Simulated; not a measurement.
# Simulated STM of Rh(110)-(2x1)-Mn, hollow site

Aim: Tersoff-Hamann images and vacuum spectra of Rh(110)-(2x1)-Mn, hollow site.

Program: an electronic-structure code. Level of theory: plane-wave DFT, LDA, built-in PAW, in the first sound run; inputs show where later runs differ. Results are calculated unless marked as measured.

Most raw output is cut from this account.

## 1. The structure

The cell holds 11 atoms: 10 Rh and 1 Mn. Cell: a = 3.800 Å, b = 5.374 Å, c = 24.046 Å, α = 90.0°, β = 90.0°, γ = 90.0°. Vacuum lies along c.

## 2. Relaxing the slab

The structure is relaxed first, because levels and dipoles at a surface follow the positions of the outer atoms.

input.yaml reads:

```yaml
crystal:
  lattice:
    - [3.8, 0.0, 0.0]
    - [0.0, 5.374011537, 0.0]
    - [0.0, 0.0, 24.0464181861]
  atoms:
    - { symbol: Rh, position: [0.0, 0.0, 0.3534829983] }
    - { symbol: Rh, position: [0.0, 0.5, 0.3534829983] }
    - { symbol: Rh, position: [0.5, 0.25, 0.4093542252] }
    - { symbol: Rh, position: [0.5, 0.75, 0.4093542252] }
    - { symbol: Rh, position: [0.0, 0.0, 0.465225452] }
    - { symbol: Rh, position: [0.0, 0.5, 0.465225452] }
    - { symbol: Rh, position: [0.5, 0.25, 0.5210966788] }
    - { symbol: Rh, position: [0.5, 0.75, 0.5210966788] }
    - { symbol: Rh, position: [0.0, 0.0, 0.5769679056] }
    - { symbol: Rh, position: [0.0, 0.5, 0.5769679056] }
    - { symbol: Mn, position: [0.5, 0.25, 0.6465170017], spin: 3.5 }
magnetization:
  spin_polarized: true
kpoints:
  mp_grid: { grid: [7, 5, 1] }
hamiltonian:
  xc: lda
scf:
  occupations: { method: fermi_dirac, width: 0.1 }
  convergence: { dr2_threshold: 1.0e-08 }
efield:
  axis: 3
  dipole_correction: true
  ramp_position: 0.97
  ramp_width: 0.06
relax:
  f_tol: 0.015
  max_steps: 90
  constraints: [{ sites: [0, 1, 2, 3] }]
output:
  write_potential: true
  write_density: true
  volumetric_format: npy
```

Launch:

```sh
$ dft run input.yaml --threads 4 --pin off --max-ram 6144MiB --backend cpu --events-out ev --progress --plain --runs-dir out
```

Elapsed: 4.1 min, on 4 threads of Intel Xeon Platinum 8375C at 2.90GHz (Ice Lake), shared host; peak memory 1.9 GiB.

Relaxation path:

```csv
step,energy less that of the first step (eV),largest force component (eV/Å)
1,0.0000,2.3969
2,-0.4958,2.0340
3,-0.8617,1.3106
4,-1.0851,0.5027
5,-1.1419,0.1687
6,-1.1468,0.0260
7,-1.1469,0.0049
```

The run keeps the 4 symmetry operations that it works with, so distortions that break them were not tested.

The atoms that moved most (Å):

```csv
atom,dx,dy,dz,length
Mn11,0.000,0.000,-0.725,0.725
Rh9,0.000,0.005,-0.185,0.185
Rh10,0.000,-0.005,-0.185,0.185
Rh6,0.000,0.004,-0.121,0.122
Rh5,0.000,-0.004,-0.121,0.122
Rh7,0.000,0.000,-0.086,0.086
Rh8,0.000,0.000,-0.018,0.018
```

Final coordinates:

```cif
data_structure
_symmetry_space_group_name_H-M 'P 1'
_symmetry_Int_Tables_number 1
_cell_length_a 3.8000
_cell_length_b 5.3740
_cell_length_c 24.0464
_cell_angle_alpha 90.000
_cell_angle_beta 90.000
_cell_angle_gamma 90.000
_cell_volume 491.06
loop_
_atom_site_label
_atom_site_type_symbol
_atom_site_fract_x
_atom_site_fract_y
_atom_site_fract_z
_atom_site_occupancy
Rh1 Rh 0.00000 0.00000 0.35348 1
Rh2 Rh 0.00000 0.50000 0.35348 1
Rh3 Rh 0.50000 0.25000 0.40935 1
Rh4 Rh 0.50000 0.75000 0.40935 1
Rh5 Rh 0.00000 0.99919 0.46018 1
Rh6 Rh 0.00000 0.50081 0.46018 1
Rh7 Rh 0.50000 0.25000 0.51751 1
Rh8 Rh 0.50000 0.75000 0.52037 1
Rh9 Rh 0.00000 0.00090 0.56928 1
Rh10 Rh 0.00000 0.49910 0.56928 1
Mn11 Mn 0.50000 0.25000 0.61637 1
```

This step gave:

```
energy at zero smearing        : -66619.4732 eV
total moment                   : 3.345 μB
work function, upper face      : 4.234 eV
work function, lower face      : 4.963 eV
dipole along the normal        : 0.08221 e·Å
step between the vacuum levels : -0.7285 eV
```

Site moment by atom:

```csv
atom,site moment (μB)
Rh1,-0.05
Rh2,-0.05
Rh3,-0.10
Rh4,-0.02
Rh5,-0.02
Rh6,-0.02
Rh7,-0.04
Rh8,-0.11
Rh9,-0.06
Rh10,-0.06
Mn11,3.46
```

The relaxation took 7 steps and lowered the energy by 1.1 eV; the largest force on the free atoms ends at 0.0049 eV/Å.

The work function of the upper face is 4.23 eV.

## 3. Images and spectra

This step: plane-wave DFT, LDA, built-in PAW; Tersoff-Hamann images.

In the Tersoff-Hamann model the current follows the density of the states between the Fermi level and the bias, at the tip's place. That density is a faint tail, so the mesh is dense, empty bands are added and converged tightly, and narrow windows give the spectrum.

input.yaml reads:

```yaml
crystal:
  lattice:
    - [3.8, 0.0, 0.0]
    - [0.0, 5.374011537, 0.0]
    - [0.0, 0.0, 24.0464181861]
  atoms:
    - { symbol: Rh, position: [0.0, 0.0, 0.3534829983] }
    - { symbol: Rh, position: [0.0, 0.5, 0.3534829983] }
    - { symbol: Rh, position: [0.5, 0.25, 0.4093542252] }
    - { symbol: Rh, position: [0.5, 0.75, 0.4093542252] }
    - { symbol: Rh, position: [0.0, -0.000808809, 0.4601753855] }
    - { symbol: Rh, position: [0.0, 0.500808809, 0.4601753855] }
    - { symbol: Rh, position: [0.5, 0.25, 0.5175102378] }
    - { symbol: Rh, position: [0.5, 0.75, 0.520368318] }
    - { symbol: Rh, position: [0.0, 0.000897946, 0.5692795257] }
    - { symbol: Rh, position: [0.0, 0.499102054, 0.5692795257] }
    - { symbol: Mn, position: [0.5, 0.25, 0.6163684811], spin: 3.5 }
magnetization:
  spin_polarized: true
kpoints:
  mp_grid: { grid: [16, 12, 1] }
hamiltonian:
  xc: lda
scf:
  occupations: { method: fermi_dirac, width: 0.05 }
  convergence: { dr2_threshold: 1.0e-09 }
  n_extra_bands: 23
efield:
  axis: 3
  dipole_correction: true
  ramp_position: 0.97
  ramp_width: 0.06
output:
  band_densities:
    - { e_range: [-0.1, 0] }
    - { e_range: [-0.5, 0] }
    - { e_range: [-1.0, 0] }
    - { e_range: [0, 0.1] }
    - { e_range: [0, 0.5] }
    - { e_range: [0, 1.0] }
    - { e_range: [-2.0, -1.8] }
    - { e_range: [-1.8, -1.6] }
    - { e_range: [-1.6, -1.4] }
    - { e_range: [-1.4, -1.2] }
    - { e_range: [-1.2, -1.0] }
    - { e_range: [-1.0, -0.8] }
    - { e_range: [-0.8, -0.6] }
    - { e_range: [-0.6, -0.4] }
    - { e_range: [-0.4, -0.2] }
    - { e_range: [-0.2, 0.0] }
    - { e_range: [0.0, 0.2] }
    - { e_range: [0.2, 0.4] }
    - { e_range: [0.4, 0.6] }
    - { e_range: [0.6, 0.8] }
    - { e_range: [0.8, 1.0] }
    - { e_range: [1.0, 1.2] }
    - { e_range: [1.2, 1.4] }
    - { e_range: [1.4, 1.6] }
    - { e_range: [1.6, 1.8] }
    - { e_range: [1.8, 2.0] }
  band_residual_tolerance: 0.0001
  dos: { projected: true, e_range: [-5, 4] }
  write_potential: true
  write_density: true
  volumetric_format: npy
```

It took 6.3 min on 4 threads; peak memory 4.5 GiB; 24 min of CPU time.

Numbers from this step:

```yaml
energy_at_zero_smearing: -66619.4616 eV
total_moment: 3.358 μB
work_function_upper_face: 4.215 eV
work_function_lower_face: 4.965 eV
dipole_along_the_normal: 0.08463 e·Å
decay_constant_at_minus_0p1_v: 1.068 Å⁻¹
decay_constant_at_minus_0p5_v: 1.108 Å⁻¹
decay_constant_at_minus_1_v: 1.137 Å⁻¹
decay_constant_at_plus_0p1_v: 1.067 Å⁻¹
decay_constant_at_plus_0p5_v: 1.085 Å⁻¹
decay_constant_at_plus_1_v: 1.081 Å⁻¹
step_between_the_vacuum_levels: -0.7499 eV
```

Tip height over the top atom over a1 and a2. Constant current at the density 3.326e-04 e/Å^3, sample bias +1 V, tip polarisation 0.4 along the up spin.

Ten even steps from '_' (2.46 Å) to '@' (3.33 Å):
```
----------================++++================--------
::::::::::::::::::::::------------::::::::::::::::::::
____________................................__________
______________________________________________________
______________________________________________________
____________................................__________
::::::::::::::::::::::------------::::::::::::::::::::
----------================++++================--------
======++++++++++************************++++++++++====
**************############%%%%############************
****##########%%%%%%%%%%%%@@@@%%%%%%%%%%%%##########**
########%%%%%%%%@@@@@@@@@@@@@@@@@@@@@@@@%%%%%%%%######
######%%%%%%%%@@@@@@@@@@@@@@@@@@@@@@@@@@@@%%%%%%%%####
######%%%%%%%%@@@@@@@@@@@@@@@@@@@@@@@@@@@@%%%%%%%%####
########%%%%%%%%@@@@@@@@@@@@@@@@@@@@@@@@%%%%%%%%######
****##########%%%%%%%%%%%%@@@@%%%%%%%%%%%%##########**
**************############%%%%############************
======++++++++++************************++++++++++====
```
Columns: a1 from 0 to 0.963; rows upwards: a2 from 0 to 0.944.

Tip height over the top atom over a1 and a2. Constant current at the density 3.870e-06 e/Å^3, sample bias +1 V.

Ten even steps from '0' (4.77 Å) to '9' (5.16 Å):
```
333333444444444444444433333
222222222222222222222222222
000000011111111111111000000
000000000000000000000000000
000000000000000000000000000
000000011111111111111000000
222222222222222222222222222
333333444444444444444433333
555555555566666666555555555
666666777777777777777766666
777778888888888888888887777
888888999999999999999988888
888999999999999999999999988
888999999999999999999999988
888888999999999999999988888
777778888888888888888887777
666666777777777777777766666
555555555566666666555555555
```
Columns: a1 from 0 to 0.963; rows upwards: a2 from 0 to 0.944.

Tip height over the top atom over a1 and a2. Constant current at the density 1.059e-04 e/Å^3, sample bias -0.5 V, tip polarisation 0.4 along the up spin.

Ten even steps from '0' (2.59 Å) to '9' (3.27 Å):
```
333333444444444444444433333
222222222222222222222222222
111111111111111111111111111
000000000000000000000000000
000000000000000000000000000
111111111111111111111111111
222222222222222222222222222
333333444444444444444433333
444555555666666666655555544
556666677777777777777666665
666777788888888888888777766
777778888999999999988887777
777788899999999999999888777
777788899999999999999888777
777778888999999999988887777
666777788888888888888777766
556666677777777777777666665
444555555666666666655555544
```
Columns: a1 from 0 to 0.963; rows upwards: a2 from 0 to 0.944.

Tip height over the top atom over a1 and a2. Constant current at the density 1.609e-06 e/Å^3, sample bias -1 V.

Values in Å, 12 rows by 16 columns, each cell a mean:
```
4.94 4.94 4.94 4.94 4.94 4.94 4.94 4.94 4.94 4.94 4.94 4.94 4.94 4.94 4.94 4.94
4.90 4.90 4.90 4.90 4.90 4.89 4.89 4.89 4.89 4.89 4.89 4.89 4.90 4.90 4.90 4.90
4.87 4.87 4.87 4.87 4.87 4.86 4.86 4.86 4.86 4.86 4.86 4.87 4.87 4.87 4.87 4.87
4.88 4.88 4.88 4.88 4.88 4.88 4.88 4.87 4.87 4.87 4.88 4.88 4.88 4.88 4.88 4.88
4.93 4.93 4.93 4.93 4.93 4.93 4.93 4.93 4.93 4.93 4.93 4.93 4.93 4.93 4.93 4.93
4.98 4.98 4.98 4.98 4.98 4.99 4.99 4.99 4.99 4.99 4.99 4.99 4.98 4.98 4.98 4.98
5.04 5.04 5.04 5.04 5.05 5.05 5.05 5.05 5.05 5.05 5.05 5.05 5.05 5.04 5.04 5.04
5.07 5.07 5.07 5.08 5.08 5.08 5.09 5.09 5.09 5.09 5.09 5.08 5.08 5.08 5.07 5.07
5.09 5.09 5.09 5.10 5.10 5.10 5.11 5.11 5.11 5.11 5.10 5.10 5.10 5.09 5.09 5.09
5.08 5.08 5.09 5.09 5.09 5.10 5.10 5.10 5.10 5.10 5.10 5.09 5.09 5.09 5.08 5.08
5.05 5.05 5.05 5.05 5.06 5.06 5.06 5.06 5.06 5.06 5.06 5.06 5.06 5.05 5.05 5.05
5.00 5.00 5.01 5.01 5.01 5.01 5.01 5.02 5.02 5.02 5.01 5.01 5.01 5.01 5.01 5.00
```
Columns: a1 from 0 to 0.963; rows upwards: a2 from 0 to 0.944.

Density over a1 and a2. Constant height 5 Å over the top atom, sample bias +0.5 V.

Ten even steps from '0' (1.58 × 1e-6 e/Å³) to '9' (4.11 × 1e-6 e/Å³):
```
222222222333333333322222222
111111111111111111111111111
000000000000000000000000000
000000000000000000000000000
000000000000000000000000000
000000000000000000000000000
111111111111111111111111111
222222222333333333322222222
334444444444444444444444443
555555566666666666666555555
666677777778888887777777666
777788888899999999888888777
888888999999999999999988888
888888999999999999999988888
777788888899999999888888777
666677777778888887777777666
555555566666666666666555555
334444444444444444444444443
```
Columns: a1 from 0 to 0.963; rows upwards: a2 from 0 to 0.944.

Local density of states 4 A over the top atom against energy, zero at the Fermi level; values in e/(Å³ eV):

```csv
energy (eV),mean over the cell,over Mn (atom 11),over Rh (atom 9)
-1.90,4.4e-6,5.2e-6,4.5e-6
-1.70,7.3e-6,1.0e-5,7.2e-6
-1.50,7.7e-6,1.2e-5,7.3e-6
-1.30,1.4e-5,2.3e-5,1.2e-5
-1.10,1.2e-5,1.9e-5,1.1e-5
-0.90,1.2e-5,1.9e-5,1.2e-5
-0.70,8.3e-6,1.1e-5,8.6e-6
-0.50,9.0e-6,1.2e-5,9.6e-6
-0.30,1.5e-5,2.1e-5,1.4e-5
-0.10,3.5e-5,5.3e-5,3.2e-5
-0.05,5.1e-5,7.6e-5,4.7e-5
0.05,4.8e-5,7.9e-5,4.2e-5
0.10,4.5e-5,7.6e-5,4.0e-5
0.30,6.0e-5,1.1e-4,5.5e-5
0.50,2.7e-5,4.6e-5,2.5e-5
0.70,2.4e-5,3.6e-5,2.2e-5
0.90,1.6e-5,2.2e-5,1.5e-5
1.10,3.4e-5,4.8e-5,3.2e-5
1.30,1.2e-4,2.1e-4,1.1e-4
1.50,9.5e-5,1.4e-4,9.5e-5
1.70,2.5e-4,4.2e-4,2.2e-4
1.90,4.8e-4,7.0e-4,4.4e-4
```

Spin polarisation of the vacuum states at 4 A against energy, zero at the Fermi level:

```csv
energy (eV),mean over the cell,over Mn (atom 11),over Rh (atom 9)
-1.90,0.658,0.556,0.699
-1.70,0.301,0.357,0.304
-1.50,0.354,0.439,0.322
-1.30,0.370,0.508,0.317
-1.10,0.281,0.451,0.213
-0.90,0.357,0.407,0.318
-0.70,0.188,0.313,0.132
-0.50,0.168,0.241,0.126
-0.30,0.260,0.436,0.165
-0.10,0.161,0.320,0.0716
-0.05,0.107,0.261,0.0262
0.05,0.668,0.787,0.589
0.10,0.643,0.796,0.529
0.30,0.473,0.602,0.398
0.50,0.140,0.277,0.0881
0.70,0.0477,0.119,-0.00513
0.90,0.0169,0.167,0.00823
1.10,-0.255,-0.292,-0.248
1.30,-0.825,-0.843,-0.818
1.50,-0.602,-0.512,-0.624
1.70,0.660,0.483,0.742
1.90,-0.352,-0.299,-0.370
```

States from 0 to 1 eV. Planar mean of the window's density against height over the top atom:

```csv
height over the top atom (Å),planar mean of the window's density (e/Å³)
1.50,0.00515
1.75,0.00336
2.00,0.00213
2.25,0.00132
2.50,8.1e-4
2.75,4.9e-4
3.00,2.9e-4
3.25,1.7e-4
3.50,1.0e-4
3.75,5.9e-5
4.00,3.4e-5
4.25,2.0e-5
4.50,1.2e-5
4.75,6.7e-6
5.00,3.9e-6
5.25,2.2e-6
5.50,1.3e-6
5.75,7.4e-7
6.00,4.3e-7
6.25,2.5e-7
6.50,1.4e-7
6.75,8.3e-8
7.00,4.8e-8
7.25,2.8e-8
```

Projected DOS per atom over height of the atomic layer and energy from the Fermi level. Layers: Rh2 Rh2 Rh2 Rh2 Rh2 Mn from below.

Ten even steps from '_' (0.16 states/eV) to '@' (3.93 states/eV), each cell a mean:
```
____________
____________
____________
____________
__________::
__________@@
__________@@
............
======----..
++==------::
==--::----..
++------==::
==------==--
**::::::++**
--::::::--++
==--::--====
++++++====--
----------::
--==::----..
--==::----..
..::::--::__
..----==::__
```
Columns: height of the atomic layer (Å) from 8.5 to 14.8 (not evenly spaced); rows upwards: energy from the Fermi level (eV) from -4.97 to 3.92.

Site moment by atom:

```csv
atom,site moment (μB)
Rh1,-0.05
Rh2,-0.05
Rh3,-0.10
Rh4,-0.01
Rh5,-0.01
Rh6,-0.01
Rh7,-0.05
Rh8,-0.12
Rh9,-0.06
Rh10,-0.06
Mn11,3.46
```

Spin density in the cb plane at fractional x = 0.500, with atoms of Rh and Mn within 0.2 Å of it.

Ten even steps from '0' (-0.1 e/Å³) to '9' (5.2 e/Å³), each cell a mean:
```
00000000000000000000000000000000000000000000
00000000000000000000000000000000000000000000
00000000000000000000000000000000000000000000
00000000000000000000000000000000000000000000
00000000000000000000000000000000000000000000
00000000000000000000000000000000000000000000
00000000000000000000000000000000000000000000
00000000000000000000000000000000000000000000
00000000000000000000000111000000000000000000
00000000000000000000001573000000000000000000
00000000000000000000001793000000000000000000
00000000000000000000001331000000000000000000
00000000000000000000000000000000000000000000
00000000000000000000000000000000000000000000
```
Columns run along c (16.0 Å, from fractional 0.26 to 0.93 of the cell), rows up along b (5.4 Å). Atoms in or near the plane, at fractional coordinates: Rh at (0.41, 0.25), Rh at (0.41, 0.75), Rh at (0.52, 0.25), Rh at (0.52, 0.75), Mn at (0.62, 0.25).

Band density in the cb plane at fractional x = 0.500, with atoms of Rh and Mn within 0.2 Å of it.

Ten steps, logarithmic in the rise over the least value, from '0' (0.00 Å⁻³) to '9' (0.14 Å⁻³), each cell a mean:
```
00011111233321123332110111100000000000000000
00011123566642246666420000000000000000000000
00011125788973369898631000000000000000000000
00011135899973379999631000000000000000000000
00011124677762258777531000000000000000000000
00011112345431134554310011000000000000000000
00011111122210011221101111110000000000000000
00011111233321012332101222111000000000000000
00011112566642146665212443221000000000000000
00011113688862258786325786432100000000000000
00011113689862258886326897532100000000000000
00011113677752257676313564321100000000000000
00011112344431124443111232211000000000000000
00011111122110011111001111110000000000000000
```
Columns run along c (16.0 Å, from fractional 0.26 to 0.93 of the cell), rows up along b (5.4 Å). Atoms in or near the plane, at fractional coordinates: Rh at (0.41, 0.25), Rh at (0.41, 0.75), Rh at (0.52, 0.25), Rh at (0.52, 0.75), Mn at (0.62, 0.25).

Band density in the cb plane at fractional x = 0.500, with atoms of Rh and Mn within 0.2 Å of it.

Ten steps, logarithmic in the rise over the least value, from '0' (0.00 Å⁻³) to '9' (0.47 Å⁻³), each cell a mean:
```
00111212344421123443211111100000000000000000
00011223577752247776421110000000000000000000
00011235799973369998631000000000000000000000
00011235799973379999631000000000000000000000
00011224688863258887531100000000000000000000
00111222456542135665311111000000000000000000
00111211233321122332111111110000000000000000
00111111244421123332111222210000000000000000
00011123577752246665212454321000000000000000
00011124689863258887325886421000000000000000
00011124789863258986426997531000000000000000
00011123688863257786324675321000000000000000
00011112456532135554211333211000000000000000
00111211223221112222111222110000000000000000
```
Columns run along c (16.0 Å, from fractional 0.26 to 0.93 of the cell), rows up along b (5.4 Å). Atoms in or near the plane, at fractional coordinates: Rh at (0.41, 0.25), Rh at (0.41, 0.75), Rh at (0.52, 0.25), Rh at (0.52, 0.75), Mn at (0.62, 0.25).

By hand: a state at energy E under a flat barrier decays with κ = 0.512 √(barrier in eV) Å⁻¹. For the window at +0.1 V the mean barrier is 4.22 − (+0.05) = 4.17 eV, so κ = 1.05 Å⁻¹ for states at the zone centre; the fit gives 1.07 Å⁻¹. It is larger, as for states with momentum along the surface, which decay faster.

Over the biases and setpoints the corrugation runs from 0.25 to 0.92 Å.

[end of part 1 of 2]

[Logs are printed without paths, hosts, clocks, repeated set-up lines and the standing remarks that a program may print on its own settings, such as how far it seeks lower states.]

[Hosts, paths, dates, database ids (printed as entryN), source tags and the programs' standing remarks are cut or masked in the printed files.]
